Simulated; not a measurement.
# armchair GaN nanoribbon (N = 8, H edges): bands under strain, part 2 of 3

Wanted: the relaxed geometry and the bands of the armchair GaN nanoribbon (N = 8, H edges).

DFT PBE, plane waves, PAW; relaxation of a wire's period (the session's first sound run).

So far. Step 2 (Relaxation of atoms and period): The cell's length comes to 5.570 Å with spin left out.

## 3. The wire at its relaxed period

This step: DFT PBE, plane waves, PAW; bands of a perfect wire.

At the relaxed period the bands are computed along the axis; those that cross an energy going forward count the channels that a perfect wire would open there.

Input file input.yaml:

```yaml
crystal:
  lattice:
    - [20.865, 0.0, 0.0]
    - [0.0, 7.0, 0.0]
    - [0.0, 0.0, 5.5697963907]
  atoms:
    - { symbol: Ga, position: [0.229406932, 0.5, 0.996463696] }
    - { symbol: Ga, position: [0.384334414, 0.5, 0.0036948] }
    - { symbol: Ga, position: [0.538200322, 0.5, 0.003429204] }
    - { symbol: Ga, position: [0.691696926, 0.5, 0.004416879] }
    - { symbol: "N", position: [0.234113265, 0.5, 0.325022094] }
    - { symbol: "N", position: [0.384927425, 0.5, 0.336601384] }
    - { symbol: "N", position: [0.538733111, 0.5, 0.336622993] }
    - { symbol: "N", position: [0.692787011, 0.5, 0.336956849] }
    - { symbol: H, position: [0.835605165, 0.5, 0.359558785] }
    - { symbol: H, position: [0.192063697, 0.5, 0.417954035] }
    - { symbol: Ga, position: [0.308303074, 0.5, 0.504416879] }
    - { symbol: Ga, position: [0.461799678, 0.5, 0.503429204] }
    - { symbol: Ga, position: [0.615665586, 0.5, 0.5036948] }
    - { symbol: Ga, position: [0.770593068, 0.5, 0.496463696] }
    - { symbol: "N", position: [0.307212989, 0.5, 0.836956849] }
    - { symbol: "N", position: [0.461266889, 0.5, 0.836622993] }
    - { symbol: "N", position: [0.615072575, 0.5, 0.836601384] }
    - { symbol: "N", position: [0.765886735, 0.5, 0.825022094] }
    - { symbol: H, position: [0.164394835, 0.5, 0.859558785] }
    - { symbol: H, position: [0.807936303, 0.5, 0.917954035] }
kpoints:
  mp_grid: { grid: [1, 1, 15] }
  band_path: { path: ["Γ", Z], npoints: 90 }
scf:
  occupations: { method: fermi_dirac, width: 0.05 }
hamiltonian:
  xc: pbe
output:
  dos: { e_range: [-5, 4] }
  write_potential: true
  write_density: true
  volumetric_format: npy
```

The run is started by

```console
$ dft run input.yaml --threads 4 --pin off --max-ram 16384MiB --backend cpu --events-out ev --progress --plain --runs-dir out
```

Numbers of over 12 decimals in the logs are rounded to 6 here.

The program printed:

```text
[...]
Crystal: 20 atoms, lattice volume = 813.497 Å³
Basis set: ecut = 420 eV, 15837 PW (Γ)
Bands: 94, of which v1, the nominal top of the filled ones, is band 74 counted from 1 (73 counted from 0)
Symmetry: 4 space group operations
[...]
k-points: 8 of 15 (time reversal used)
[...]
SCF iter   1: F=—  HF=-33400.901160 eV  |F-HF|=—  |Δ(HF+E_count)|=         —  Δρ=2.15e-3  dr2=3.07e-2  ethr=1.77e-3  ⟨swp⟩=6.0  Hψ=3262  notcnv=0  defer=11
[...]
SCF iter   8: F=-33400.919952 eV  HF=-33400.919952 eV  |F-HF|=3.76e-8  |Δ(HF+E_count)|=   3.00e-7  Δρ=1.68e-6  dr2=1.71e-8  ethr=6.76e-11  ⟨swp⟩=11.9  Hψ=3205  notcnv=0
SCF 1 converged in 8 iterations: F = -33400.919952 eV  dr2 = 1.71e-8
[...]
NSCF: frozen V_eff on 91 k-points
WARN: The output density's exchange-correlation potential varies sharply where the density is thin. Do not read a vacuum level from v_tot or v_xc, or from such a field of the output density. On a cell that repeats whose density bears no net charge and no dipole along the vacuum's axis use v_es (v_loc + v_h of the components); under efield.dipole_correction with no amplitude use v_es + v_field, which holds any externa [...]
SCF converged after 8 iterations
Free energy (F): -33400.919952 eV
[...]
Internal energy: -33400.919952 eV  (E = F + TS)
E sigma→0 (E₀):  -33400.919952 eV
Fermi energy:    -0.675197 eV
[...]
--- Band table (eV; the first three rows and the last of 8) ---
  k-point 0: bands = [... 70 lower, -2.1928, -2.1287, -2.0384, -1.9444, 0.5586, 1.4684, 2.4074, 2.5483, ... 16 higher]
  k-point 1: bands = [... 70 lower, -2.2282, -2.1345, -2.0651, -1.9622, 0.6103, 1.4839, 2.4034, 2.5458, ... 16 higher]
  k-point 2: bands = [... 70 lower, -2.3298, -2.1728, -2.1218, -2.0144, 0.7537, 1.5339, 2.3936, 2.5365, ... 16 higher]
  k-point 7: bands = [... 70 lower, -2.7759, -2.6339, -2.3716, -2.3148, 2.0556, 2.3096, 2.4374, 2.4702, ... 16 higher]
```

It took 2.8 min on 4 threads of Arm Neoverse V1, shared host; peak memory 4 GiB; 11 min of CPU time.

This step gave:

| Property | Result |
| --- | --- |
| band gap | 2.503 eV |

The electronic bands at the labelled points (eV, zero at the Fermi level; v1 is the highest filled band, c1 the lowest empty one):

| point | v4 | v3 | v2 | v1 | c1 | c2 | c3 | c4 |
| --- | --- | --- | --- | --- | --- | --- | --- | --- |
| Γ | -1.52 | -1.45 | -1.36 | -1.27 | 1.23 | 2.14 | 3.08 | 3.22 |
| halfway | -1.89 | -1.74 | -1.50 | -1.50 | 1.82 | 2.40 | 3.07 | 3.18 |
| Z | -2.03 | -2.03 | -1.67 | -1.67 | 2.87 | 2.87 | 3.15 | 3.15 |

The gap is 2.50 eV, with spin left out.

The path shows a direct gap of 2.50 eV (valence top at Γ, conduction bottom at Γ).

## 4. Strain along the wire, period over the relaxed period 0.96, k-mesh 1×1×12

This step: DFT PBE, plane waves, PAW; relaxation at a fixed period.

The period is set to 0.96 times the relaxed one and the atoms relax within it: strain changes bond lengths and angles, which shifts the bands against each other. Against the first PBE run of this kind, the mesh along the wire has 12 points against 15.

The cell differs from the one that the last finished run ended in (c 5.570 → 5.347 Å).

Edit input.yaml of step 3 so:

```diff
@@ -4,3 +4,3 @@
     - [0.0, 7.0, 0.0]
-    - [0.0, 0.0, 5.5697963907]
+    - [0.0, 0.0, 5.3470045351]
   atoms:
@@ -27,3 +27,3 @@
 kpoints:
-  mp_grid: { grid: [1, 1, 15] }
+  mp_grid: { grid: [1, 1, 12] }
   band_path: { path: ["Γ", Z], npoints: 90 }
@@ -33,6 +33,6 @@
   xc: pbe
+relax:
+  max_steps: 40
+  f_tol: 0.02
 output:
-  dos: { e_range: [-5, 4] }
-  write_potential: true
-  write_density: true
-  volumetric_format: npy
+  stress: true
```

The program printed:

```text
Warning: output.stress: scf.convergence.dr2_threshold = 1e-7 eV (the SCF's general default) is looser than the 2e-9 eV advised for a printed stress (1e-10 eV for each atom of the cell: 20). What an SCF threshold leaves in a stress goes as its square root, and in the free energy as the threshold itself, and one threshold admits the most on a small cell: [figures from the program's tests cut] Every solve of this run an [...]
[...]
Crystal: 20 atoms, lattice volume = 780.957 Å³
Basis set: ecut = 420 eV, 15215 PW (Γ), exchange–correlation on 288×96×72 points (8 copies of the dense FFT grid, shifted against one another)
Bands: 94, of which v1, the nominal top of the filled ones, is band 74 counted from 1 (73 counted from 0)
Symmetry: 4 space group operations
[...]
k-points: 7 of 12 (time reversal used)
[...]
SCF iter   1: F=—  HF=-33400.255042 eV  |F-HF|=—  |Δ(HF+E_count)|=         —  Δρ=2.17e-3  dr2=2.86e-2  ethr=1.77e-3  ⟨swp⟩=6.0  Hψ=2856  notcnv=0  defer=8
[...]
SCF iter   6: F=-33400.278596 eV  HF=-33400.278593 eV  |F-HF|=2.72e-6  |Δ(HF+E_count)|=   4.61e-6  Δρ=2.04e-5  dr2=3.10e-6  ethr=6.76e-9  ⟨swp⟩=5.0  Hψ=2330  notcnv=0
SCF 1 converged in 6 iterations: F = -33400.278596 eV  dr2 = 3.10e-6
[...]
relax step   1: F+E_penalty+E_count = -33400.27859576 eV  Δ(F+E_penalty+E_count) = +0.000e0 eV  max|allowed force component| = 1.297e0 eV/Å  Δτ_max = 0.0000 Å  (6 SCF iters, dr2 threshold 1.00e-5 eV, accepted)
[...]
SCF iter   5: F=-33400.498580 eV  HF=-33400.498626 eV  |F-HF|=4.58e-5  |Δ(HF+E_count)|=   3.47e-5  Δρ=9.67e-5  dr2=7.29e-5  ethr=6.76e-8  ⟨swp⟩=3.1  Hψ=2497  notcnv=0
SCF 2 converged in 5 iterations: F = -33400.498580 eV  dr2 = 7.29e-5
relax step   2: F+E_penalty+E_count = -33400.49857996 eV  Δ(F+E_penalty+E_count) = -2.200e-1 eV  max|allowed force component| = 6.416e-1 eV/Å  Δτ_max = 0.0813 Å  (5 SCF iters, dr2 threshold 1.00e-4 eV, accepted)
SCF iter   1: F=—  HF=-33400.624540 eV  |F-HF|=—  |Δ(HF+E_count)|=         —  Δρ=4.93e-3  dr2=1.19e-1  ethr=8.61e-4  ⟨swp⟩=4.1  Hψ=1564  notcnv=0  defer=91
[...]
SCF iter   6: F=-33400.592424 eV  HF=-33400.592428 eV  |F-HF|=4.52e-6  |Δ(HF+E_count)|=   7.95e-6  Δρ=3.19e-5  dr2=8.16e-6  ethr=1.74e-8  ⟨swp⟩=5.0  Hψ=2333  notcnv=0
SCF 3 converged in 6 iterations: F = -33400.592424 eV  dr2 = 8.16e-6
relax step   3: F+E_penalty+E_count = -33400.59242386 eV  Δ(F+E_penalty+E_count) = -9.384e-2 eV  max|allowed force component| = 1.474e-1 eV/Å  Δτ_max = 0.0618 Å  (6 SCF iters, dr2 threshold 2.57e-5 eV, accepted)
[...]
relax step   4: F+E_penalty+E_count = -33400.59278742 eV  Δ(F+E_penalty+E_count) = -3.636e-4 eV  max|allowed force component| = 1.052e-1 eV/Å  Δτ_max = 0.0227 Å  (6 SCF iters, dr2 threshold 1.36e-6 eV, accepted)
[...]
relax step   5: F+E_penalty+E_count = -33400.59445365 eV  Δ(F+E_penalty+E_count) = -1.666e-3 eV  max|allowed force component| = 1.802e-2 eV/Å  Δτ_max = 0.0158 Å  (6 SCF iters, dr2 threshold 6.92e-7 eV, accepted)
[...]
SCF iter   2: F=-33400.594454 eV  HF=-33400.594454 eV  |F-HF|=8.30e-9  |Δ(HF+E_count)|=   1.58e-5  Δρ=2.27e-6  dr2=3.14e-8  ethr=6.76e-11  ⟨swp⟩=3.0  Hψ=2370  notcnv=0
SCF 6 converged in 2 iterations: F = -33400.594454 eV  dr2 = 3.14e-8
relax step   6: F+E_penalty+E_count = -33400.59445368 eV  Δ(F+E_penalty+E_count) = -2.715e-8 eV  max|allowed force component| = 1.797e-2 eV/Å  Δτ_max = 0.0000 Å  (2 SCF iters, accepted)
[...]
the band table was solved once a step of the walk had ended and its energy, with any forces and stress, was formed, with the checks that follow a solve (3503 applications of the Hamiltonian). They found nothing against the state; the energy, forces and stress were not computed again (output.eigenvalues in the input reference)
[...]
SCF converged after 2 iterations
Free energy (F): -33400.594454 eV
[...]
Internal energy: -33400.594454 eV  (E = F + TS)
E sigma→0 (E₀):  -33400.594454 eV
Fermi energy:    -0.454356 eV
[...]
--- Forces (eV/Å), atoms counted from 1 ---
  atom   1  Ga    -0.01026906     0.00000000    -0.00047699
  atom   2  Ga    -0.00550975     0.00000000     0.00037094
  atom   3  Ga    -0.00150323     0.00000000     0.00150111
  atom   4  Ga     0.00836736     0.00000000     0.00481227
  atom   5  N      0.01662106     0.00000000    -0.01739145
  atom   6  N     -0.00101587     0.00000000    -0.00173185
  atom   7  N     -0.00154997     0.00000000     0.00007044
  atom   8  N     -0.01796863     0.00000000     0.00696227
  atom   9  H      0.00585020     0.00000000    -0.00115341
  atom  10  H     -0.00614326     0.00000000     0.00706851
  atom  11  Ga    -0.00836736     0.00000000     0.00481227
  atom  12  Ga     0.00150323     0.00000000     0.00150111
  atom  13  Ga     0.00550975     0.00000000     0.00037094
  atom  14  Ga     0.01026906     0.00000000    -0.00047699
  atom  15  N      0.01796863     0.00000000     0.00696227
  atom  16  N      0.00154997     0.00000000     0.00007044
  atom  17  N      0.00101587     0.00000000    -0.00173185
  atom  18  N     -0.01662106     0.00000000    -0.01739145
  atom  19  H     -0.00585020     0.00000000    -0.00115341
  atom  20  H      0.00614326     0.00000000     0.00706851
  max |Σ_I F_I| component: 6.37e-5 eV/Å
--- Stress (GPa, compression-positive) ---
        0.008760       0.000000       0.000000
        0.000000       0.237706       0.000000
        0.000000       0.000000       3.193905
  P = ⅓ Tr σ = 1.1468 GPa (11.468 kbar)
--- Band table (eV; the first three rows and the last of 7) ---
  k-point 0: bands = [... 70 lower, -1.9713, -1.9657, -1.8330, -1.7790, 0.8327, 1.7173, 2.6054, 2.7340, ... 16 higher]
  k-point 1: bands = [... 70 lower, -2.0286, -2.0239, -1.8799, -1.8072, 0.9063, 1.7402, 2.6070, 2.7191, ... 16 higher]
  k-point 2: bands = [... 70 lower, -2.1872, -2.0521, -2.0048, -1.8892, 1.1051, 1.8168, 2.6133, 2.6777, ... 16 higher]
  k-point 6: bands = [... 70 lower, -2.5804, -2.5804, -2.2347, -2.2347, 2.3884, 2.3884, 2.5613, 2.5613, ... 16 higher]
--- Relaxed structure (6 steps of the walk, 6 accepted, 0 SCFs on fresh bases) ---
  F+E_penalty+E_count = -33400.59445368 eV   max|allowed force component| = 1.797e-2 eV/Å
  atoms:
    - { symbol: Ga, position: [0.223535, 0.5, 0.991258] }
    - { symbol: Ga, position: [0.381941, 0.5, -0.00120221] }
    - { symbol: Ga, position: [0.538830, 0.5, -0.00111852] }
    - { symbol: Ga, position: [0.695234, 0.5, -0.000348946] }
    - { symbol: N, position: [0.228227, 0.5, 0.330715] }
    - { symbol: N, position: [0.382830, 0.5, 0.340969] }
    - { symbol: N, position: [0.539565, 0.5, 0.341141] }
    - { symbol: N, position: [0.696790, 0.5, 0.342191] }
    - { symbol: H, position: [0.840109, 0.5, 0.340899] }
    - { symbol: H, position: [0.187670, 0.5, 0.436217] }
    - { symbol: Ga, position: [0.304766, 0.5, 0.499651] }
    - { symbol: Ga, position: [0.461170, 0.5, 0.498881] }
    - { symbol: Ga, position: [0.618059, 0.5, 0.498798] }
    - { symbol: Ga, position: [0.776465, 0.5, 0.491258] }
    - { symbol: N, position: [0.303210, 0.5, 0.842191] }
    - { symbol: N, position: [0.460435, 0.5, 0.841141] }
    - { symbol: N, position: [0.617170, 0.5, 0.840969] }
    - { symbol: N, position: [0.771773, 0.5, 0.830715] }
    - { symbol: H, position: [0.159891, 0.5, 0.840899] }
    - { symbol: H, position: [0.812330, 0.5, 0.936217] }
```

Wall time 3.2 min (4 threads); peak memory 4 GiB.

Step by step:

| step | energy less that of the first step (eV) | largest force component (eV/Å) |
| --- | --- | --- |
| 1 | 0.0000 | 1.2973 |
| 2 | -0.2200 | 0.6416 |
| 3 | -0.3138 | 0.1474 |
| 4 | -0.3142 | 0.1052 |
| 5 | -0.3159 | 0.0180 |
| 6 | -0.3159 | 0.0180 |

The run keeps the 4 symmetry operations that it works with, so distortions that break them were not tested.

The atoms that moved most (Å):

| atom | dx | dy | dz | length |
| --- | --- | --- | --- | --- |
| H19 | -0.094 | 0.000 | -0.100 | 0.137 |
| H9 | 0.094 | 0.000 | -0.100 | 0.137 |
| H10 | -0.092 | 0.000 | 0.098 | 0.134 |
| H20 | 0.092 | 0.000 | 0.098 | 0.134 |
| N5 | -0.123 | 0.000 | 0.030 | 0.127 |
| N18 | 0.123 | 0.000 | 0.030 | 0.127 |
| Ga14 | 0.123 | 0.000 | -0.028 | 0.126 |
| Ga1 | -0.123 | 0.000 | -0.028 | 0.126 |

The relaxed structure:

```xyz
20
Lattice="20.8650 0.0000 0.0000 0.0000 7.0000 0.0000 0.0000 0.0000 5.3470" Properties=species:S:1:pos:R:3
Ga    4.6641    3.5000    5.3003
Ga    7.9692    3.5000   -0.0064
Ga   11.2427    3.5000   -0.0060
Ga   14.5061    3.5000   -0.0019
N     4.7620    3.5000    1.7683
N     7.9877    3.5000    1.8232
N    11.2580    3.5000    1.8241
N    14.5385    3.5000    1.8297
H    17.5289    3.5000    1.8228
H     3.9157    3.5000    2.3325
Ga    6.3589    3.5000    2.6716
Ga    9.6223    3.5000    2.6675
Ga   12.8958    3.5000    2.6671
Ga   16.2009    3.5000    2.6268
N     6.3265    3.5000    4.5032
N     9.6070    3.5000    4.4976
N    12.8773    3.5000    4.4967
N    16.1030    3.5000    4.4418
H     3.3361    3.5000    4.4963
H    16.9493    3.5000    5.0060
```

This step gave:

```yaml
band_gap: 2.612 eV
```

Electronic bands along the path, in eV, zero at the Fermi level; v1 is the highest filled band, c1 the lowest empty one:

| point | v4 | v3 | v2 | v1 | c1 | c2 | c3 | c4 |
| --- | --- | --- | --- | --- | --- | --- | --- | --- |
| Γ | -1.52 | -1.51 | -1.38 | -1.32 | 1.29 | 2.17 | 3.06 | 3.19 |
| halfway | -1.97 | -1.77 | -1.61 | -1.56 | 1.84 | 2.42 | 3.08 | 3.09 |
| Z | -2.13 | -2.13 | -1.78 | -1.78 | 2.84 | 2.84 | 3.02 | 3.02 |

The gap is 2.61 eV, against 2.50 eV under PBE at the relaxed period.

## 5. Strain along the wire, period over the relaxed period 0.98, k-mesh 1×1×11

The period is set to 0.98 times the relaxed one and the atoms relax within it: strain changes bond lengths and angles, which shifts the bands against each other. Against the first PBE run of this kind, the mesh along the wire has 11 points against 15.

The cell differs from the one that the last finished run ended in (c 5.347 → 5.458 Å).

Edit input.yaml of step 4 so:

```diff
@@ -4,3 +4,3 @@
     - [0.0, 7.0, 0.0]
-    - [0.0, 0.0, 5.3470045351]
+    - [0.0, 0.0, 5.4584004629]
   atoms:
@@ -27,3 +27,3 @@
 kpoints:
-  mp_grid: { grid: [1, 1, 12] }
+  mp_grid: { grid: [1, 1, 11] }
   band_path: { path: ["Γ", Z], npoints: 90 }
```

The program printed:

```text
[...]
Crystal: 20 atoms, lattice volume = 797.227 Å³
Basis set: ecut = 420 eV, 15549 PW (Γ), exchange–correlation on 288×96×80 points (8 copies of the dense FFT grid, shifted against one another)
Bands: 94, of which v1, the nominal top of the filled ones, is band 74 counted from 1 (73 counted from 0)
Symmetry: 4 space group operations
[...]
- { symbol: Ga, position: [0.616824, 0.500000, 0.501512] }
    - { symbol: Ga, position: [0.773467, 0.500000, 0.493939] }
    - { symbol: N, position: [0.305289, 0.500000, 0.839508] }
    - { symbol: N, position: [0.460858, 0.500000, 0.838795] }
    - { symbol: N, position: [0.616069, 0.500000, 0.838714] }
    - { symbol: N, position: [0.768756, 0.500000, 0.827821] }
    - { symbol: H, position: [0.162272, 0.500000, 0.849903] }
    - { symbol: H, position: [0.810070, 0.500000, 0.926891] }
[key lines of the parts left out:]
SCF converged after 6 iterations
Free energy (F): -33400.838457 eV
Fermi energy:    -0.562422 eV
P = ⅓ Tr σ = 0.6151 GPa (6.151 kbar)
```

Elapsed: 3.2 min, on 4 threads; peak memory 4 GiB.

The steps of the relaxation:

| step | energy less that of the first step (eV) | largest force component (eV/Å) |
| --- | --- | --- |
| 1 | 0.0000 | 0.5694 |
| 2 | -0.0496 | 0.2854 |
| 3 | -0.0696 | 0.0640 |
| 4 | -0.0696 | 0.0395 |
| 5 | -0.0699 | 0.0144 |

The run keeps the 4 symmetry operations that it works with, so distortions that break them were not tested.

The atoms that moved most (Å):

| atom | dx | dy | dz | length |
| --- | --- | --- | --- | --- |
| H19 | -0.044 | 0.000 | -0.053 | 0.069 |
| H9 | 0.044 | 0.000 | -0.053 | 0.069 |
| H20 | 0.045 | 0.000 | 0.049 | 0.066 |
| H10 | -0.045 | 0.000 | 0.049 | 0.066 |
| N5 | -0.060 | 0.000 | 0.015 | 0.062 |
| N18 | 0.060 | 0.000 | 0.015 | 0.062 |
| Ga1 | -0.060 | 0.000 | -0.014 | 0.062 |
| Ga14 | 0.060 | 0.000 | -0.014 | 0.062 |

The relaxed structure:

```xyz
20
Lattice="20.8650 0.0000 0.0000 0.0000 7.0000 0.0000 0.0000 0.0000 5.4584" Properties=species:S:1:pos:R:3
Ga    4.7266    3.5000    5.4253
Ga    7.9950    3.5000    0.0083
Ga   11.2356    3.5000    0.0076
Ga   14.4675    3.5000    0.0123
N     4.8249    3.5000    1.7894
N     8.0107    3.5000    1.8488
N    11.2492    3.5000    1.8493
N    14.4951    3.5000    1.8532
H    17.4792    3.5000    1.9099
H     3.9629    3.5000    2.3301
Ga    6.3975    3.5000    2.7415
Ga    9.6294    3.5000    2.7368
Ga   12.8700    3.5000    2.7375
Ga   16.1384    3.5000    2.6961
N     6.3699    3.5000    4.5824
N     9.6158    3.5000    4.5785
N    12.8543    3.5000    4.5780
N    16.0401    3.5000    4.5186
H     3.3858    3.5000    4.6391
H    16.9021    3.5000    5.0593
```

The gap is 2.57 eV, against 2.50 eV under PBE at the relaxed period.

(Part 2 of 3 ends here.)

[Logs are printed without paths, hosts, clocks, repeated set-up lines and the standing remarks that a program may print on its own settings, such as how far it seeks lower states.]

[Hosts, paths, dates, database ids (printed as entryN), source tags and the programs' standing remarks are cut or masked in the printed files.]
